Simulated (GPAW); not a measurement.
Computed results, one entry a study.

**Ballistic transport through a carbon nanotube (5, 5); OH on top of one C, which is raised by 0.35 Å, cheap and dear**

The cell holds 242 atoms: 240 C, 1 O and 1 H. Its edges and angles: a = 14.780 Å, b = 14.780 Å, c = 29.514 Å, α = 90.0°, β = 90.0°, γ = 90.0°. Regions: left lead, 100 atoms (100 C); channel, 42 atoms (40 C, 1 O and 1 H); right lead, 100 atoms (100 C). Vacuum lies along a and b. The structure is stacked along c, and the current runs across the ab planes.

- method: GPAW LCAO, PAW setups; Landauer transmission from Green's functions with principal layers (ASE), zero bias (and 1 further level or step)
- program: GPAW 26.7.0
- settings of one run: szp(dzp) basis, PBE, grid spacing 0.18 Å, smearing width 0.1 eV, energies (-3, 3, 0.075) eV, broadening 0.0001 eV, 1×1×3 SCF mesh, 15 k-points along the leads, period 7.37854 Å, temperature 77 K, bias (0.1, 0.2, 0.5, 1, 1.5, 2) V, collinear spin, repeats 2, starting moments on C, summing to 2.5 μB
- cost: 4 runs, 5.8 h in all on 1 thread of Arm Neoverse V1, shared host (the runs of this entry)
- notes: The geometry was built from estimated bond lengths and not relaxed, so the numbers describe this model structure. The currents use the zero-bias T(E) throughout, which holds only while the bias is small against the distance to the nearest feature. One magnetic start was tried; another order may lie lower.
- conductance: 1.35 G₀
- transmission at the Fermi level, mean of the spins: 1.35
- thermopower: -2.17 μV/K

In the szp basis the junction conducts 1.35 G₀ at 77 K, with T = 1.35 as the mean of the two spins at the Fermi level; no smaller basis tried comes within 10 % of that conductance. Measured against the first run (szp), the nearest curve is that of szp-LDA (r.m.s. 0.47) and the farthest that of sz (1.9).

[Hosts, paths, dates, database ids (printed as entryN), source tags and the programs' standing remarks are cut or masked in the printed files.]
